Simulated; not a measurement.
System: TeMoS (2H monolayer).

The cell holds 3 atoms: 1 Mo, 1 S and 1 Te. Cell: a = 3.327 Å, b = 3.327 Å, c = 30.000 Å, α = 90.0°, β = 90.0°, γ = 120.0°. Vacuum lies along c.

```xyz
3
Lattice="3.3268 0.0000 0.0000 -1.6634 2.8811 0.0000 0.0000 0.0000 30.0000" Properties=species:S:1:pos:R:3
Mo    0.0000    1.9207   15.2161
S     1.6634    0.9604   16.6954
Te    1.6634    0.9604   13.3046
```

The structure was relaxed with PBE-D3(BJ). At the settings of the band run the largest force is still 0.12 eV/Å. The runs that relaxed it are not among those shown. Spin-orbit coupling is left out unless a run names it.

Gaps computed with an electronic-structure code without a self-energy: PBE 1.16 eV and HSE06 1.66 eV.

**Question.** What gap should G0W0 on PBE give (6×6×1 mesh, 342 empty bands, screening to 65 eV, PAW set soft_1 files)?

About 1.78 eV: on its mesh the run moves the gap from 1.19 eV by +0.62 eV, and the mesh misses the edges by 0.03 eV. Among the scalar-relativistic levels given, HSE06 is nearest (−0.12 eV). Bands and cutoff are finite, so the gap is not at the basis limit. The miss can reach some tenths of an eV and take either sign; the mesh is an error of its own. The mesh in the plane is coarse for a sheet; gap and any exciton binding can still move on denser ones. The many-body steps are scalar-relativistic: spin-orbit coupling is not in them.

What the underlying runs cost (TeMoS, 3 atoms, k-mesh 6×6×1, cutoff 420 eV), all on 8 threads of Arm Neoverse N1, shared host:

| run | level | empty bands | screening cutoff | frequencies | wall time |
| --- | --- | --- | --- | --- | --- |
| SCF and bands | PBE | – | – | – | 4.5 s |
| G0W0 | PBE | 342 | 65 eV | contour deformation | 2.5 min |
| SCF and bands | HSE06 | – | – | – | 59 s |

[Paths, hosts, dates, memory and timing lines, banners, echoed tables and standing remarks are left out of the program output.]

[Logs are printed without paths, hosts, clocks, repeated set-up lines and the standing remarks that a program may print on its own settings, such as how far it seeks lower states.]

[Runs of the session that timed out or met a known fault of the program may be left out.]

[Cells called generated may have been cut or substituted from an entry of the Crystallography Open Database or the Materials Project.]

[Hosts, paths, dates, database ids (printed as entryN), source tags and the programs' standing remarks are cut or masked in the printed files.]
